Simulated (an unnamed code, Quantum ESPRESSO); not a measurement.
# STM maps of graphene, 4×4 cell, one C replaced by S, part 3 of 4

What would a tunnelling microscope show on graphene, 4×4 cell, one C replaced by S at either bias?

Quantum ESPRESSO 7.5; plane-wave DFT, PBEsol, GBRV ultrasoft pseudopotentials; geometry and cross-check by the unnamed code with PAW datasets.

So far. Step 2 (Geometry from the unnamed code): The relaxation lowers the energy by 118 meV an atom. Step 4 (Electrostatic potential): The vacuum is flat to 0.1 meV/Å, so its level is well defined. Inside the slab the curve depends on the local part of the pseudopotentials; only the vacuum level has a meaning of its own.

## 5. Denser mesh at fixed density

An energy window needs more k-points and empty bands than the ground state, and tightly converged tails in the vacuum.

File nscf.in:

```
&control
  prefix = 'nscf'
  outdir = './out'
  pseudo_dir = './pseudo'
  calculation = 'nscf'
/
&system
  ibrav = 0
  nat = 32
  ntyp = 2
  ecutwfc = 40
  ecutrho = 200
  occupations = 'smearing'
  smearing = 'gaussian'
  degauss = 0.01
  nbnd = 90
/
&electrons
  conv_thr = 1e-09
  mixing_beta = 0.4
  electron_maxstep = 120
  mixing_mode = 'local-TF'
  diago_full_acc = .true.
/
ATOMIC_SPECIES
  S   32.0600  s_pbesol_v1.4.uspp.F.UPF
  C   12.0110  c_pbesol_v1.2.uspp.F.UPF
CELL_PARAMETERS angstrom
  9.86799999997411 0.00000000000000 0.00000000000000
  -4.93399999998706 8.54593868452242 0.00000000000000
  0.00000000000000 0.00000000000000 15.00000000000000
ATOMIC_POSITIONS crystal
  S   0.166666666667 0.083333333333 0.500000000000
  C   0.166348890201 0.339923140197 0.500000000000
  C   0.167590270622 0.583795135311 0.500000000000
  C   0.166348890201 0.826425750003 0.500000000000
  C   0.423574249997 0.083651109799 0.500000000000
  C   0.423574249997 0.339923140197 0.500000000000
  C   0.416850607287 0.583701214573 0.500000000000
  C   0.416850607287 0.833149392713 0.500000000000
  C   0.666204864689 0.082409729378 0.500000000000
  C   0.668353961836 0.334176980918 0.500000000000
  C   0.666204864689 0.583795135311 0.500000000000
  C   0.666298785427 0.833149392713 0.500000000000
  C   0.910076859803 0.083651109799 0.500000000000
  C   0.915823019082 0.334176980918 0.500000000000
  C   0.915823019082 0.581646038164 0.500000000000
  C   0.910076859803 0.826425750003 0.500000000000
  C   0.071126242177 0.178873757823 0.500000000000
  C   0.082213168646 0.419492670089 0.500000000000
  C   0.082213168646 0.662720498557 0.500000000000
  C   0.071126242177 0.892252484354 0.500000000000
  C   0.357747515646 0.178873757823 0.500000000000
  C   0.334604457891 0.419208915782 0.500000000000
  C   0.333362384763 0.666681192381 0.500000000000
  C   0.334604457891 0.915395542109 0.500000000000
  C   0.587279501443 0.167786831354 0.500000000000
  C   0.587279501443 0.419492670089 0.500000000000
  C   0.583318807619 0.666681192381 0.500000000000
  C   0.583318807619 0.916637615237 0.500000000000
  C   0.830507329911 0.167786831354 0.500000000000
  C   0.833333333333 0.416666666667 0.500000000000
  C   0.830507329911 0.662720498557 0.500000000000
  C   0.830791084218 0.915395542109 0.500000000000
K_POINTS automatic
  5 5 1 0 0 0
```

Run with:

```console
cp -r out/scf.save out/nscf.save
cp out/scf.xml out/nscf.xml
OMP_NUM_THREADS=1 mpirun -n 4 pw.x -nk 1 -in nscf.in > nscf.out
```

Output:

```text
[banner, memory and clock lines left out]
Program PWSCF v.7.5 starts
[citation notice left out]

[...]
Message from routine setup:
[...]
bravais-lattice index     =            0
     lattice parameter (alat)  =      18.6478  a.u.
     unit-cell volume          =    8536.4396 (a.u.)^3
     number of atoms/cell      =           32
     number of atomic types    =            2
     number of electrons       =       130.00
     number of Kohn-Sham states=           90
     kinetic-energy cutoff     =      40.0000  Ry
     charge density cutoff     =     200.0000  Ry
     Exchange-correlation= SLA  PW   PSX  PSC
                           (   1   4  10   8   0   0   0)

[...]
PseudoPot. # 1 for S  read from file:
     ./pseudo/s_pbesol_v1.4.uspp.F.UPF
     Pseudo is Ultrasoft + core correction, Zval =  6.0
     Generated by new atomic code, or converted to UPF format
     Using radial grid of  907 points,  6 beta functions with:
                l(1) =   0
                l(2) =   0
                l(3) =   1
                l(4) =   1
                l(5) =   2
                l(6) =   2
     Q(r) pseudized with  8 coefficients,  rinner =    1.300   1.300   1.300
                                                       1.300   1.300

     PseudoPot. # 2 for C  read from file:
     ./pseudo/c_pbesol_v1.2.uspp.F.UPF
     Pseudo is Ultrasoft + core correction, Zval =  4.0
     Generated by new atomic code, or converted to UPF format
     Using radial grid of  721 points,  4 beta functions with:
                l(1) =   0
                l(2) =   0
                l(3) =   1
                l(4) =   1
     Q(r) pseudized with  8 coefficients,  rinner =    1.100   1.100   1.100

     atomic species   valence    mass     pseudopotential
     S                 6.00    32.06000     S ( 1.00)
     C                 4.00    12.01100     C ( 1.00)

     12 Sym. Ops. (no inversion) found ( 8 have fractional translation)

[...]
number of k points=     5  Gaussian smearing, width (Ry)=  0.0100
[...]
Dense  grid:   407767 G-vectors     FFT dimensions: (  96,  96, 128)

     Smooth grid:   291991 G-vectors     FFT dimensions: (  80,  80, 120)

     The potential is recalculated from file :
     ./out/nscf.save/charge-density

     negative rho (up, down):  1.666E-03 0.000E+00
     Starting wfcs are  128 randomized atomic wfcs

     Band Structure Calculation
     Davidson diagonalization with overlap
     c_bands:  1 eigenvalues not converged
     c_bands:  1 eigenvalues not converged

     ethr =  7.69E-13,  avg # of iterations = 94.6

     End of band structure calculation

          k = 0.0000 0.0000 0.0000 ( 36567 PWs)   bands (ev):

   -22.3146 -20.7008 -20.2370 -20.2370 -19.7942 -19.7942 -19.6165 -17.6109
   -17.3971 -17.3971 -17.2740 -16.9414 -16.9414 -16.1756 -16.1756 -16.1031
   -15.2987 -15.2205 -15.2205 -12.6132 -12.5373 -12.5373 -12.4239 -12.4239
   -12.3549 -11.1777 -11.1777 -10.9923 -10.8800 -10.8800 -10.6861  -9.7763
    -9.7134  -9.7134  -9.2306  -9.1519  -9.1519  -9.0868  -8.3365  -8.2561
    -8.1972  -8.1972  -8.0104  -8.0104  -7.6293  -7.6293  -7.4788  -7.1528
    -6.9259  -6.9259  -6.6864  -6.6797  -6.6797  -5.0780  -4.8910  -4.8910
    -4.8033  -4.8033  -4.6801  -4.3248  -4.3248  -4.1005  -4.1005  -4.0955
    -0.8828  -0.2757  -0.2757   0.8638   1.0547   1.0547   1.1134   1.1600
     1.1600   1.2127   1.9154   2.5133   2.7232   2.7232   2.8339   3.5754
     3.5754   3.5843   3.6838   3.6838   3.7303   4.3913   4.4845   4.4845
     4.5430   4.5522

          k = 0.0000 0.2309 0.0000 ( 36447 PWs)   bands (ev):

   -22.3026 -20.8163 -20.3239 -20.2479 -19.8210 -19.5975 -19.2012 -18.1847
   -17.9631 -17.2302 -17.2155 -16.8472 -16.4162 -16.3996 -16.3053 -16.2571
   -14.9772 -14.9325 -14.4804 -13.3464 -13.2883 -12.9141 -12.8399 -12.0251
   -11.7549 -11.5386 -11.3661 -10.8310 -10.5637 -10.4993 -10.2657 -10.0233
   -10.0160  -9.8381  -9.7263  -8.7687  -8.6369  -8.6183  -8.4052  -8.3897
    -8.1531  -8.1428  -8.0646  -8.0435  -7.5511  -7.4675  -7.3682  -7.2353
    -7.1960  -6.9608  -6.8011  -6.6933  -6.2608  -5.6702  -5.4770  -5.0422
    -4.9294  -4.7185  -4.6631  -4.5478  -4.1752  -4.1608  -3.7349  -3.6594
    -0.8302  -0.2181  -0.0925   0.2066   0.4100   0.9299   0.9652   1.2638
     1.9580   1.9768   2.1006   2.5942   2.7545   2.8315   2.9131   2.9624
     3.3087   3.3580   3.7817   3.8747   4.0958   4.1111   4.1178   4.2088
     4.2098   4.5111

[...]
the Fermi energy is    -0.7892 ev
     (compare with:    -0.8112 eV, computed in scf)

[...]
```

Read from the output:

* Fermi energy: -0.7892 eV

## 6. Image for the window -1 to 0 eV

plot_num = 10 sums |ψ|² between emin and emax. In the Tersoff-Hamann picture the current is taken as proportional to this sum, best at low bias; filled states show at negative sample bias.

File ildos0.in:

```
&inputpp
  prefix = 'nscf'
  outdir = './out'
  filplot = 'ildos0.dat'
  plot_num = 10
  emin = -1.7892
  emax = -0.7892
/
```

Run with:

```console
OMP_NUM_THREADS=1 mpirun -n 4 pp.x -in ildos0.in > ildos0.out
```

Output:

```text
[banner, memory and clock lines left out]
Program POST-PROC v.7.5 starts

          URL

     ./out/nscf.save/

     IMPORTANT: XC functional enforced from input :
     Exchange-correlation= PBESOL
                           (   1   4  10   8   0   0   0)
     Any further DFT definition will be discarded
     Please, verify this is what you really want

     negative rho (up, down):  1.666E-03 0.000E+00

     Calling punch_plot, plot_num =  10
     Writing data to file  ildos0.dat
     Message from routine chdens:
     namelist plot not found or invalid, exiting
```

Read from the output:

| Item | Value |
| --- | --- |
| corrugation, -1 to 0 eV, current set at 2.5 Å | 1.195 Å |
| decay constant κ of the states from -1 to 0 eV (the density falls as exp(−2κz)) | 1.617 Å⁻¹ |

Window -1 to 0 eV. The planar mean of the window's density by height over the top atom:

```tsv
height over the top atom (Å)	planar mean of the window's density (e/Å³)
1.50	0.00119
1.70	6.0e-4
1.90	3.0e-4
2.10	1.5e-4
2.30	7.3e-5
2.50	3.6e-5
2.70	1.8e-5
2.90	9.2e-6
3.10	4.8e-6
3.30	2.5e-6
3.50	1.3e-6
3.70	6.9e-7
3.90	3.8e-7
4.10	2.4e-7
4.30	1.6e-7
4.50	1.0e-7
4.70	5.1e-8
4.90	1.4e-8
```

Density over a1 and a2. Window -1 to 0 eV about the Fermi level; constant height, 2.5 Å over the top atom.

Values in units of 1e-4 e/Å³, 12 rows by 16 columns, each cell a mean:
```
0.2 0.4 0.3 0.2 0.5 0.9 0.8 0.4 0.3 0.5 0.4 0.3 0.6 1.0 0.7 0.3
0.5 0.5 0.2 0.2 0.7 0.9 0.5 0.2 0.5 0.6 0.2 0.4 0.9 0.8 0.3 0.2
0.6 0.4 0.2 0.2 0.3 0.3 0.3 0.4 0.6 0.4 0.2 0.3 0.3 0.2 0.2 0.4
0.2 0.2 0.2 0.1 0.3 0.5 0.6 0.5 0.6 0.6 0.4 0.2 0.1 0.2 0.2 0.2
0.2 0.2 0.2 0.2 0.4 0.4 0.3 0.2 0.4 0.5 0.3 0.2 0.2 0.2 0.2 0.2
0.1 0.1 0.1 0.1 0.2 0.4 0.5 0.3 0.2 0.2 0.2 0.1 0.1 0.2 0.3 0.2
0.2 0.2 0.2 0.2 0.6 1.1 0.8 0.3 0.2 0.2 0.2 0.2 0.2 0.4 0.3 0.2
0.2 0.2 0.2 0.2 0.6 0.7 0.3 0.2 0.2 0.2 0.2 0.3 0.3 0.3 0.3 0.2
0.4 0.5 0.2 0.2 0.4 0.1 0.3 0.5 0.3 0.2 0.2 0.2 0.2 0.2 0.2 0.2
0.7 0.4 0.4 0.9 0.6 0.2 0.6 0.6 0.3 0.2 0.2 0.1 0.2 0.2 0.2 0.4
0.2 0.7 2.0 2.2 0.8 0.2 0.3 0.2 0.2 0.2 0.2 0.1 0.2 0.2 0.2 0.2
0.5 1.4 2.0 1.3 0.4 0.2 0.3 0.2 0.1 0.2 0.3 0.2 0.2 0.3 0.3 0.2
```
Columns: a1 from 0 to 0.979; rows upwards: a2 from 0 to 0.979.

Tip height over the top atom over a1 and a2. Window -1 to 0 eV about the Fermi level; constant current, set by the mean density at 2.5 Å.

Ten even steps from '0' (2.01 Å) to '9' (3.09 Å), each cell a mean:
```
345554335666653235553235676643
133320036777643355543356777520
455431146776533455533467765202
565431246654324555422456642134
555422234433345555433344322345
443322112344555555543211223344
223321124555555556553211233222
233322245555444555543212333222
322222344443223444432222233333
211222223333333332222111233333
111221112456553111222111234332
122221135677653112222112344321
233322246777642223332334444332
233321246765322333333344444433
233331135531133332233333333332
345430034201355421233222233322
565431354124565432232111233223
655435775335655433332112233345
544578986434544333322122333345
235899986322222222222222222222
257999975100122111232211222100
567888764334443113443212344433
```
Columns: a1 from 0 to 0.979; rows upwards: a2 from 0 to 0.979.

Density of the states in the window in the ca plane at fractional y = 0.082, with atoms of S and C within 0.2 Å of it.

Ten steps, logarithmic in the rise over the least value, from '0' (0.00 Å⁻³) to '9' (0.11 Å⁻³), each cell a mean:
```
000000000000000001344244210000000000000000
000000000000000001356565310000000000000000
000000000000000001355464210000000000000000
000000000000000001233133210000000000000000
000000000000000001232122100000000000000000
000000000000000001221022100000000000000000
000000000000000001233133100000000000000000
000000000000000001355464210000000000000000
000000000000000001244353200000000000000000
000000000000000001222122100000000000000000
000000000000000001222022100000000000000000
000000000000000001232133200000000000000000
000000000000000001344354210000000000000000
000000000000000001356565210000000000000000
000000000000000001355354310000000000000000
000000000000000001343144210000000000000000
000000000000000001232133200000000000000000
000000000000000012453144321000000000000000
000000000000000125787588642100000000000000
000000000000000136898799753100000000000000
000000000000000135897699742100000000000000
000000000000000124565366531000000000000000
000000000000000001332133210000000000000000
000000000000000001243133210000000000000000
```
Columns run along c (15.0 Å), rows up along a (9.9 Å). Atoms in or near the plane, at fractional coordinates: S at (0.50, 0.17), C at (0.50, 0.42), C at (0.50, 0.67), C at (0.50, 0.91).

Shared out to the nearest atoms, the density of the states in the window has 90 % on C; its largest share on one atom is 10 % (S1), and it takes 20 of the 32 atoms to pass 80 %.

## 7. Image for the window 0 to 1 eV

File ildos1.in:

```
&inputpp
  prefix = 'nscf'
  outdir = './out'
  filplot = 'ildos1.dat'
  plot_num = 10
  emin = -0.7892
  emax = 0.2108
/
```

Run with:

```console
OMP_NUM_THREADS=1 mpirun -n 4 pp.x -in ildos1.in > ildos1.out
```

Numbers from this step:

```
corrugation, 0 to 1 eV, current set at 2.5 Å                                   : 0.4940 Å
decay constant κ of the states from 0 to 1 eV (the density falls as exp(−2κz)) : 1.678 Å⁻¹
```

Window 0 to 1 eV. Table of planar mean of the window's density by height over the top atom:

```tsv
height over the top atom (Å)	planar mean of the window's density (e/Å³)
1.50	0.00377
1.70	0.00198
1.90	0.00102
2.10	5.3e-4
2.30	2.7e-4
2.50	1.4e-4
2.70	7.0e-5
2.90	3.5e-5
3.10	1.8e-5
3.30	9.3e-6
3.50	4.7e-6
3.70	2.4e-6
3.90	1.2e-6
4.10	6.9e-7
4.30	4.4e-7
4.50	2.5e-7
4.70	1.1e-7
4.90	1.1e-8
```

Density over a1 and a2. Window 0 to 1 eV about the Fermi level; constant height, 2.5 Å over the top atom.

Values in units of 1e-4 e/Å³, 12 rows by 16 columns, each cell a mean:
```
2.1 1.9 1.9 2.2 2.1 1.7 1.4 1.3 1.1 0.9 0.9 1.1 1.3 1.6 1.9 2.1
1.0 1.0 1.3 1.9 1.8 1.1 0.7 0.9 1.1 1.1 1.0 0.7 1.0 1.7 1.9 1.4
0.8 0.9 1.5 2.0 1.6 1.0 1.0 1.1 1.0 1.1 1.0 1.0 1.7 2.0 1.4 0.9
1.0 1.1 1.5 1.5 1.0 1.0 1.2 1.1 1.1 1.1 0.9 1.2 1.6 1.3 1.0 1.0
1.2 1.3 1.3 0.9 0.8 1.0 1.0 1.0 1.0 0.8 0.8 1.3 1.4 1.2 1.3 1.4
1.4 1.4 1.3 1.3 1.3 0.9 0.7 1.1 1.3 1.2 1.3 1.4 1.4 1.4 1.4 1.4
1.3 1.3 1.5 2.0 1.8 1.2 1.4 1.9 1.7 1.3 1.3 1.4 1.1 0.7 0.9 1.3
1.0 1.0 1.5 1.9 1.9 1.8 1.9 1.6 1.1 1.0 1.4 1.5 1.0 0.9 1.4 1.4
0.9 0.9 1.3 2.0 2.3 1.9 1.2 0.9 1.0 1.1 1.4 1.4 1.3 1.4 1.3 1.1
0.8 1.2 1.9 2.4 2.3 1.6 0.9 0.8 0.9 1.0 1.3 1.4 1.4 1.1 1.0 0.9
1.5 2.0 1.6 1.6 2.0 1.6 1.2 1.3 1.5 1.4 1.3 1.3 1.4 1.5 1.4 1.2
2.5 2.1 1.7 2.2 2.5 2.0 1.9 2.0 1.7 1.1 0.8 1.2 1.8 2.1 1.9 2.0
```
Columns: a1 from 0 to 0.979; rows upwards: a2 from 0 to 0.979.

Tip height over the top atom over a1 and a2. Window 0 to 1 eV about the Fermi level; constant current, set by the mean density at 2.5 Å.

Values in Å, 12 rows by 16 columns, each cell a mean:
```
2.64 2.59 2.61 2.66 2.63 2.56 2.50 2.47 2.42 2.37 2.37 2.43 2.49 2.54 2.60 2.65
2.42 2.42 2.49 2.59 2.58 2.42 2.31 2.39 2.45 2.45 2.40 2.31 2.40 2.56 2.59 2.50
2.36 2.38 2.53 2.62 2.54 2.40 2.41 2.43 2.41 2.44 2.41 2.41 2.56 2.61 2.50 2.38
2.39 2.43 2.53 2.51 2.40 2.42 2.46 2.42 2.44 2.44 2.38 2.45 2.55 2.49 2.40 2.41
2.46 2.49 2.49 2.39 2.33 2.41 2.41 2.41 2.42 2.35 2.36 2.48 2.50 2.47 2.49 2.50
2.51 2.51 2.50 2.48 2.47 2.38 2.31 2.42 2.48 2.47 2.49 2.51 2.51 2.50 2.50 2.51
2.49 2.48 2.54 2.61 2.57 2.46 2.50 2.60 2.57 2.49 2.48 2.51 2.44 2.32 2.38 2.49
2.42 2.42 2.53 2.61 2.60 2.59 2.60 2.54 2.44 2.42 2.50 2.52 2.40 2.37 2.50 2.51
2.38 2.37 2.49 2.63 2.68 2.60 2.45 2.37 2.39 2.44 2.50 2.51 2.49 2.50 2.49 2.44
2.36 2.46 2.60 2.68 2.67 2.54 2.40 2.35 2.39 2.42 2.48 2.51 2.50 2.45 2.40 2.37
2.53 2.61 2.55 2.55 2.62 2.56 2.46 2.49 2.52 2.51 2.49 2.50 2.52 2.53 2.50 2.46
2.70 2.64 2.56 2.66 2.70 2.62 2.60 2.62 2.56 2.42 2.37 2.46 2.58 2.62 2.60 2.63
```
Columns: a1 from 0 to 0.979; rows upwards: a2 from 0 to 0.979.

## 8. States from -0.4 to 0.4 eV

File ildos2.in:

```
&inputpp
  prefix = 'nscf'
  outdir = './out'
  filplot = 'ildos2.dat'
  plot_num = 10
  emin = -1.1892
  emax = -0.3892
/
```

Run with:

```console
OMP_NUM_THREADS=1 mpirun -n 4 pp.x -in ildos2.in > ildos2.out
```

Read from the output:

| Property | Result |
| --- | --- |
| corrugation, -0.4 to 0.4 eV, current set at 2.5 Å | 0.7882 Å |
| decay constant κ of the states from -0.4 to 0.4 eV (the density falls as exp(−2κz)) | 1.647 Å⁻¹ |

Window -0.4 to 0.4 eV. Planar mean of the window's density against height over the top atom:

```tsv
height over the top atom (Å)	planar mean of the window's density (e/Å³)
1.50	0.00210
1.70	0.00108
1.90	5.4e-4
2.10	2.7e-4
2.30	1.4e-4
2.50	6.9e-5
2.70	3.5e-5
2.90	1.8e-5
3.10	9.1e-6
3.30	4.7e-6
3.50	2.4e-6
3.70	1.3e-6
3.90	6.6e-7
4.10	4.0e-7
4.30	2.7e-7
4.50	1.6e-7
4.70	8.0e-8
4.90	1.8e-8
```

Tip height over the top atom over a1 and a2. Window -0.4 to 0.4 eV about the Fermi level; constant current, set by the mean density at 2.5 Å.

Values in Å, 12 rows by 16 columns, each cell a mean:
```
2.40 2.50 2.46 2.39 2.56 2.72 2.70 2.48 2.40 2.49 2.44 2.38 2.62 2.75 2.66 2.41
2.52 2.53 2.41 2.49 2.69 2.67 2.40 2.35 2.58 2.61 2.37 2.33 2.65 2.72 2.54 2.41
2.58 2.49 2.45 2.54 2.52 2.39 2.41 2.57 2.63 2.57 2.38 2.36 2.55 2.54 2.44 2.51
2.35 2.33 2.40 2.37 2.37 2.54 2.63 2.61 2.63 2.61 2.44 2.33 2.41 2.37 2.32 2.38
2.38 2.44 2.46 2.33 2.39 2.48 2.40 2.39 2.49 2.43 2.35 2.44 2.45 2.38 2.41 2.42
2.42 2.51 2.46 2.35 2.39 2.42 2.39 2.40 2.37 2.35 2.47 2.50 2.40 2.39 2.43 2.39
2.40 2.41 2.41 2.52 2.66 2.73 2.70 2.59 2.44 2.39 2.42 2.40 2.32 2.30 2.31 2.35
2.33 2.35 2.44 2.53 2.66 2.67 2.56 2.47 2.36 2.32 2.42 2.44 2.34 2.32 2.43 2.43
2.47 2.53 2.40 2.35 2.46 2.34 2.45 2.54 2.44 2.36 2.42 2.40 2.34 2.40 2.41 2.39
2.59 2.51 2.48 2.66 2.57 2.42 2.57 2.57 2.39 2.32 2.42 2.47 2.45 2.36 2.32 2.49
2.41 2.59 2.87 2.89 2.63 2.39 2.45 2.46 2.40 2.41 2.47 2.48 2.43 2.40 2.43 2.44
2.51 2.79 2.87 2.76 2.50 2.40 2.55 2.57 2.43 2.33 2.33 2.34 2.47 2.59 2.54 2.38
```
Columns: a1 from 0 to 0.979; rows upwards: a2 from 0 to 0.979.

(Continued in part 4 of 4.)

[Logs are printed without paths, hosts, clocks, repeated set-up lines and the standing remarks that a program may print on its own settings, such as how far it seeks lower states.]

[Hosts, paths, dates, database ids (printed as entryN), source tags and the programs' standing remarks are cut or masked in the printed files.]

[Maps of the electrostatic potential energy from the unnamed code leave out the sawtooth potential of an applied field or a dipole correction, so their vacuum need not be flat; planar profiles and work functions include it.]
